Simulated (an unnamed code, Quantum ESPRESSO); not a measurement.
## Quantum ESPRESSO and the unnamed code on the carriers of RbLiH2 (invented, alpha-NaFeO2 type)

Aim: do two plane-wave programs agree on the gap, masses and deformation potentials of RbLiH2 (invented, alpha-NaFeO2 type)?

Method: DFT PBEsol, scalar-relativistic, plane waves, PseudoDojo norm-conserving pseudopotentials, in Quantum ESPRESSO 7.5 and the unnamed code.

### Step 1. Starting point

Symmetry: R-3m, No. 166, trigonal system. The conventional cell has a = 3.502 Å, b = 3.502 Å, c = 18.103 Å, α = 90.00°, β = 90.00°, γ = 120.00°. Nearest to Li lie 6 H at 2.31 Å. Rb has 6 H at 2.78 Å nearest. H has 3 Li at 2.31 Å and 3 Rb at 2.78 Å nearest. Farther neighbours are not listed.

### Step 2. Ground state, Quantum ESPRESSO

The self-consistent density of the unstrained cell, on which its band runs build.

scf.in

```
&control
   calculation = 'scf'
   prefix = 'x'
   outdir = './tmp'
   pseudo_dir = './pseudo'
   tprnfor = .true.
   tstress = .true.
/
&system
   ibrav = 0
   nat = 4
   ntyp = 3
   ecutwfc = 74.0
   occupations = 'fixed'
   nbnd = 9
/
&electrons
   conv_thr = 1.0d-12
   mixing_beta = 0.7
   electron_maxstep = 100
/
ATOMIC_SPECIES
 Li      6.9400  Li.upf
 Rb     85.4678  Rb.upf
 H       1.0080  H.upf
CELL_PARAMETERS angstrom
     1.751177197    1.011042626    6.034478930
    -1.751177197    1.011042626    6.034478930
     0.000000000   -2.022085253    6.034478930
ATOMIC_POSITIONS crystal
 Li     0.000000000   0.000000000   0.000000000
 Rb     0.500000000   0.500000000   0.500000000
 H      0.272201237   0.272201237   0.272201237
 H      0.727798763   0.727798763   0.727798763
K_POINTS automatic
 9 9 9 0 0 0
```

Run with:

```bash
> OMP_NUM_THREADS=1 mpirun -n 4 pw.x -nk 4 -in scf.in > scf.out
```

What it wrote:

```text
Program PWSCF v.7.5

     This program is part of the open-source Quantum ESPRESSO suite
     for quantum simulation of materials; please cite
         "P. Giannozzi et al., J. Phys.:Condens. Matter 21 395502 (2009);
         "P. Giannozzi et al., J. Phys.:Condens. Matter 29 465901 (2017);
         "P. Giannozzi et al., J. Chem. Phys. 152 154105 (2020);
     in publications or presentations arising from this work. More details at

     Message from routine setup:
     using ibrav=0 with symmetry is DISCOURAGED, use correct ibrav instead

     G-vector sticks info
     --------------------
     sticks:   dense  smooth     PW     G-vecs:    dense   smooth      PW
     Sum        1797    1797    565                37167    37167    6413

     Using Slab Decomposition

     bravais-lattice index     =            0
     lattice parameter (alat)  =      12.0267  a.u.
     unit-cell volume          =     432.6007 (a.u.)^3
     number of atoms/cell      =            4
     number of atomic types    =            3
     number of electrons       =        14.00
     number of Kohn-Sham states=            9
     kinetic-energy cutoff     =      74.0000  Ry
     charge density cutoff     =     296.0000  Ry
     scf convergence threshold =      1.0E-12
     mixing beta               =       0.7000
     number of iterations used =            8  plain     mixing
     Exchange-correlation= PBESOL
                           (   1   4  10   8   0   0   0)

     celldm(1)=  12.026702  celldm(2)=   0.000000  celldm(3)=   0.000000
     celldm(4)=   0.000000  celldm(5)=   0.000000  celldm(6)=   0.000000

     crystal axes: (cart. coord. in units of alat)
               a(1) = (   0.275158   0.158863   0.948183 )
               a(2) = (  -0.275158   0.158863   0.948183 )
               a(3) = (   0.000000  -0.317725   0.948183 )

     reciprocal axes: (cart. coord. in units 2 pi/alat)
               b(1) = (  1.817137  1.049124  0.351550 )
               b(2) = ( -1.817137  1.049124  0.351550 )
               b(3) = (  0.000000 -2.098249  0.351550 )

     PseudoPot. # 1 for Li read from file:
     ./pseudo/Li.upf
     Pseudo is Norm-conserving, Zval =  3.0
     Using radial grid of 1944 points,  4 beta functions with:
                l(1) =   0
                l(2) =   0
                l(3) =   1
                l(4) =   1

     PseudoPot. # 2 for Rb read from file:
     ./pseudo/Rb.upf
     Pseudo is Norm-conserving + core correction, Zval =  9.0
     Using radial grid of 2280 points,  6 beta functions with:
                l(1) =   0
                l(2) =   0
                l(3) =   1
                l(4) =   1
                l(5) =   2
                l(6) =   2

     PseudoPot. # 3 for H  read from file:
     ./pseudo/H.upf
     Pseudo is Norm-conserving, Zval =  1.0
     Using radial grid of 1180 points,  3 beta functions with:
                l(1) =   0
                l(2) =   0
                l(3) =   1

     atomic species   valence    mass     pseudopotential
     Li                3.00     6.94000     Li( 1.00)
     Rb                9.00    85.46780     Rb( 1.00)
     H                 1.00     1.00800     H ( 1.00)

     12 Sym. Ops., with inversion, found

   Cartesian axes

     site n.     atom                  positions (alat units)
         1        Li     tau(   1) = (   0.0000000   0.0000000   0.0000000  )
         2        Rb     tau(   2) = (   0.0000000  -0.0000000   1.4222742  )
         3        H      tau(   3) = (  -0.0000000  -0.0000000   0.7742896  )
         4        H      tau(   4) = (   0.0000000  -0.0000000   2.0702588  )

     number of k points=    85
                       cart. coord. in units 2pi/alat
        k(    1) = (   0.0000000   0.0000000   0.0000000), wk =   0.0027435
        k(    2) = (   0.0000000  -0.2331388   0.0390611), wk =   0.0164609
        k(    3) = (   0.0000000  -0.4662775   0.0781221), wk =   0.0164609
        k(    4) = (   0.0000000  -0.6994163   0.1171832), wk =   0.0164609
        k(    5) = (   0.0000000  -0.9325550   0.1562443), wk =   0.0164609
        k(    6) = (  -0.2019041  -0.1165694   0.0781221), wk =   0.0164609
        k(    7) = (  -0.2019041  -0.3497081   0.1171832), wk =   0.0329218
        k(    8) = (  -0.2019041  -0.5828469   0.1562443), wk =   0.0329218
        k(    9) = (  -0.2019041  -0.8159856   0.1953054), wk =   0.0329218
        k(   10) = (  -0.2019041   1.0491244  -0.1171832), wk =   0.0329218
        k(   11) = (  -0.2019041   0.8159856  -0.0781221), wk =   0.0329218
        k(   12) = (  -0.2019041   0.5828469  -0.0390611), wk =   0.0329218
        k(   13) = (  -0.2019041   0.3497081   0.0000000), wk =   0.0164609
        k(   14) = (  -0.4038082  -0.2331388   0.1562443), wk =   0.0164609
        k(   15) = (  -0.4038082  -0.4662775   0.1953054), wk =   0.0329218
        k(   16) = (  -0.4038082  -0.6994163   0.2343664), wk =   0.0329218
[...]
k(   78) = (   0.0000000   1.6319713   0.0781221), wk =   0.0164609
        k(   79) = (   0.0000000   1.3988325   0.1171832), wk =   0.0164609
        k(   80) = (  -0.2019041  -0.1165694   0.4296718), wk =   0.0164609
        k(   81) = (  -0.2019041   1.7485406   0.1171832), wk =   0.0329218
        k(   82) = (  -0.2019041   1.5154019   0.1562443), wk =   0.0329218
        k(   83) = (   1.4133286   0.8159856  -0.1953054), wk =   0.0164609
        k(   84) = (  -0.0000000   0.0000000   0.4687329), wk =   0.0054870
        k(   85) = (  -0.0000000   1.8651100   0.1562443), wk =   0.0164609

     Dense  grid:    37167 G-vectors     FFT dimensions: (  72,  72,  72)

     Initial potential from superposition of free atoms

     starting charge      13.9712, renormalised to      14.0000
     Starting wfcs are    9 randomized atomic wfcs

     per-process dynamical memory:    62.7 Mb

     Self-consistent Calculation

     iteration #  1     ecut=    74.00 Ry     beta= 0.70
     Davidson diagonalization with overlap
     ethr =  1.00E-02,  avg # of iterations =  5.1

     total energy              =     -70.66971612 Ry
     estimated scf accuracy    <       0.22730788 Ry

     iteration #  2     ecut=    74.00 Ry     beta= 0.70
     Davidson diagonalization with overlap
     ethr =  1.62E-03,  avg # of iterations =  3.5

     total energy              =     -70.72402751 Ry
     estimated scf accuracy    <       0.01960281 Ry

     iteration #  3     ecut=    74.00 Ry     beta= 0.70
     Davidson diagonalization with overlap
     ethr =  1.40E-04,  avg # of iterations =  3.7

     total energy              =     -70.72842928 Ry
     estimated scf accuracy    <       0.00043519 Ry

[...]
7.5888

          k =-0.2019 0.3497 0.0000 (  4643 PWs)   bands (ev):

   -41.6838 -24.0184  -8.0846  -8.0414  -7.5964  -0.2051   2.2135   6.2282
     7.9649

          k =-0.4038-0.2331 0.1562 (  4656 PWs)   bands (ev):

   -41.6835 -23.9972  -8.2177  -8.0515  -7.6070   0.0539   2.0516   6.4941
     7.8608

          k =-0.4038-0.4663 0.1953 (  4653 PWs)   bands (ev):

   -41.6830 -23.9431  -8.5306  -7.9581  -7.7643   0.5077   2.0602   6.8474
     7.5234

          k =-0.4038-0.6994 0.2344 (  4647 PWs)   bands (ev):

   -41.6824 -23.8805  -8.7781  -8.0465  -7.8460   1.0167   2.2419   6.7756
     7.1926

          k =-0.4038 1.1657-0.0781 (  4658 PWs)   bands (ev):

[...]
k =-0.4038 0.9326-0.0391 (  4669 PWs)   bands (ev):

[...]
k =-0.4038 0.6994 0.0000 (  4669 PWs)   bands (ev):

[...]
k =-0.6057-0.3497 0.2344 (  4650 PWs)   bands (ev):

[...]
k =-0.6057-0.5828 0.2734 (  4657 PWs)   bands (ev):

[...]
k =-0.6057 1.2823-0.0391 (  4650 PWs)   bands (ev):

[...]
k =-0.6057 1.0491 0.0000 (  4673 PWs)   bands (ev):

[...]
k =-0.8076-0.4663 0.3125 (  4633 PWs)   bands (ev):

[...]
k =-0.8076 1.3988 0.0000 (  4643 PWs)   bands (ev):

[...]
k =-0.0000 0.0000 0.1172 (  4636 PWs)   bands (ev):

[...]
k =-0.0000-0.2331 0.1562 (  4630 PWs)   bands (ev):

[...]
k =-0.0000-0.4663 0.1953 (  4638 PWs)   bands (ev):

[...]
k =-0.0000-0.6994 0.2344 (  4641 PWs)   bands (ev):

[...]
k =-0.0000 1.1657-0.0781 (  4656 PWs)   bands (ev):

[...]
k =-0.0000 0.9326-0.0391 (  4665 PWs)   bands (ev):

[...]
k =-0.0000 0.6994 0.0000 (  4662 PWs)   bands (ev):

[...]
k =-0.0000 0.4663 0.0391 (  4654 PWs)   bands (ev):

[...]
k =-0.2019-0.1166 0.1953 (  4627 PWs)   bands (ev):

[...]
k =-0.2019-0.3497 0.2344 (  4643 PWs)   bands (ev):

[...]
k =-0.2019-0.5828 0.2734 (  4649 PWs)   bands (ev):

[...]
k =-0.2019 1.2823-0.0391 (  4651 PWs)   bands (ev):

[...]
k =-0.2019 1.0491 0.0000 (  4648 PWs)   bands (ev):

[...]
k =-0.2019 0.8160 0.0391 (  4656 PWs)   bands (ev):

[...]
k =-0.2019 0.5828 0.0781 (  4651 PWs)   bands (ev):

[...]
k =-0.4038-0.2331 0.2734 (  4651 PWs)   bands (ev):

[...]
k =-0.4038-0.4663 0.3125 (  4650 PWs)   bands (ev):

[...]
k =-0.4038 1.3988 0.0000 (  4653 PWs)   bands (ev):

[...]
k =-0.4038 1.1657 0.0391 (  4657 PWs)   bands (ev):

[...]
k =-0.4038 0.9326 0.0781 (  4669 PWs)   bands (ev):

[...]
k =-0.4038 0.6994 0.1172 (  4661 PWs)   bands (ev):

[...]
k =-0.6057-0.3497 0.3515 (  4645 PWs)   bands (ev):

[...]
k =-0.6057 1.5154 0.0391 (  4655 PWs)   bands (ev):

[...]
k =-0.6057 1.2823 0.0781 (  4655 PWs)   bands (ev):

[...]
k = 1.0095 0.5828-0.2734 (  4642 PWs)   bands (ev):

[...]
k = 1.0095 0.3497-0.2344 (  4659 PWs)   bands (ev):

[...]
k = 1.0095 0.1166-0.1953 (  4666 PWs)   bands (ev):

[...]
k = 0.8076 0.4663-0.1953 (  4650 PWs)   bands (ev):

[...]
k = 0.8076 0.2331-0.1562 (  4658 PWs)   bands (ev):

[...]
k = 0.6057 0.3497-0.1172 (  4663 PWs)   bands (ev):

[...]
k =-0.0000-0.2331 0.2734 (  4627 PWs)   bands (ev):

[...]
k =-0.0000-0.4663 0.3125 (  4642 PWs)   bands (ev):

[...]
k =-0.2019-0.1166 0.3125 (  4634 PWs)   bands (ev):

[...]
k =-0.2019-0.3497 0.3515 (  4646 PWs)   bands (ev):

[...]
k =-0.2019 1.0491 0.1172 (  4667 PWs)   bands (ev):

[...]
k =-0.4038-0.2331 0.3906 (  4639 PWs)   bands (ev):

[...]
k =-0.4038 1.6320 0.0781 (  4650 PWs)   bands (ev):

[...]
k =-0.4038 1.3988 0.1172 (  4648 PWs)   bands (ev):

[...]
k =-0.4038 1.1657 0.1562 (  4664 PWs)   bands (ev):

[...]
k = 1.2114 0.6994-0.2344 (  4630 PWs)   bands (ev):

[...]
k = 1.2114 0.4663-0.1953 (  4646 PWs)   bands (ev):

[...]
k = 1.0095 0.5828-0.1562 (  4654 PWs)   bands (ev):

[...]
k = 0.0000 0.0000 0.3515 (  4636 PWs)   bands (ev):

[...]
k = 0.0000-0.2331 0.3906 (  4625 PWs)   bands (ev):

[...]
k = 0.0000 1.6320 0.0781 (  4634 PWs)   bands (ev):

   -41.6835 -23.9972  -8.2167  -8.0657  -7.6069   0.3861   1.6599   6.8530
     8.1272

          k = 0.0000 1.3988 0.1172 (  4635 PWs)   bands (ev):

   -41.6827 -23.9164  -8.7611  -7.9183  -7.7298   0.7439   2.2451   5.9596
     7.1795

          k =-0.2019-0.1166 0.4297 (  4627 PWs)   bands (ev):

   -41.6843 -24.0664  -8.1904  -7.6808  -7.4949   0.1380   1.1252   6.5239
     8.7975

          k =-0.2019 1.7485 0.1172 (  4633 PWs)   bands (ev):

   -41.6838 -24.0183  -8.1055  -8.0406  -7.5966   0.3803   1.4112   7.1659
     7.9599

          k =-0.2019 1.5154 0.1562 (  4643 PWs)   bands (ev):

   -41.6830 -23.9431  -8.5298  -7.9691  -7.7642   0.6739   1.9925   6.7796
     7.6687

          k = 1.4133 0.8160-0.1953 (  4646 PWs)   bands (ev):

   -41.6835 -23.9972  -8.2169  -8.0673  -7.6070   0.4819   1.5389   6.9686
     8.1882

          k =-0.0000 0.0000 0.4687 (  4610 PWs)   bands (ev):

   -41.6845 -24.0934  -8.2395  -7.4494  -7.4494   0.1217   0.8154   6.2353
     9.6038

          k =-0.0000 1.8651 0.1562 (  4625 PWs)   bands (ev):

   -41.6843 -24.0664  -8.1923  -7.6808  -7.4948   0.2661   0.9708   6.6103
     8.7926

     highest occupied, lowest unoccupied level (ev):     2.6858    5.1894

!    total energy              =     -70.72856518 Ry
     estimated scf accuracy    <          2.3E-13 Ry

     The total energy is the sum of the following terms:
     one-electron contribution =     -23.41489001 Ry
     hartree contribution      =      13.54705866 Ry
     xc contribution           =     -18.65389139 Ry
     ewald contribution        =     -42.20684244 Ry

     convergence has been achieved in  10 iterations

     Forces acting on atoms (cartesian axes, Ry/au):

     atom    1 type  1   force =     0.00000000   -0.00000000   -0.00000000
     atom    2 type  2   force =     0.00000000    0.00000000   -0.00000000
     atom    3 type  3   force =    -0.00000000    0.00000000   -0.00000038
     atom    4 type  3   force =     0.00000000    0.00000000    0.00000038

     Total force =     0.000001     Total SCF correction =     0.000000
     SCF correction compared to forces is large: reduce conv_thr to get better values

     Computing stress (Cartesian axis) and pressure

          total   stress  (Ry/bohr**3)                   (kbar)     P=       -0.01
  -0.00000037  -0.00000000   0.00000000           -0.05       -0.00        0.00
   0.00000000  -0.00000037  -0.00000000            0.00       -0.05       -0.00
   0.00000000  -0.00000000   0.00000062            0.00       -0.00        0.09

     Writing all to output data dir ./tmp/x.save/ :
     XML data file, charge density, pseudopotentials, collected wavefunctions

   JOB DONE.
```

Wall time 54 s (4 MPI ranks of Arm Neoverse V1, shared host); peak memory 0.14 GiB.

Numbers from this step:

- free energy: -962.3112 eV
- energy per atom: -240.5778 eV
- volume per atom: 16.03 Å³
- pressure: -3.33e-4 GPa
- gap on the ground-state mesh: 2.504 eV

At this level the gap is 2.50 eV on the k-mesh of the self-consistent run, which can miss the band edges.

(Continued in part 2 of 4.)

[Launcher and loader lines and one remark on files are left out of these logs.]

[Logs are printed without paths, hosts, clocks, repeated set-up lines and the standing remarks that a program may print on its own settings, such as how far it seeks lower states.]

[Hosts, paths, dates, database ids (printed as entryN), source tags and the programs' standing remarks are cut or masked in the printed files.]
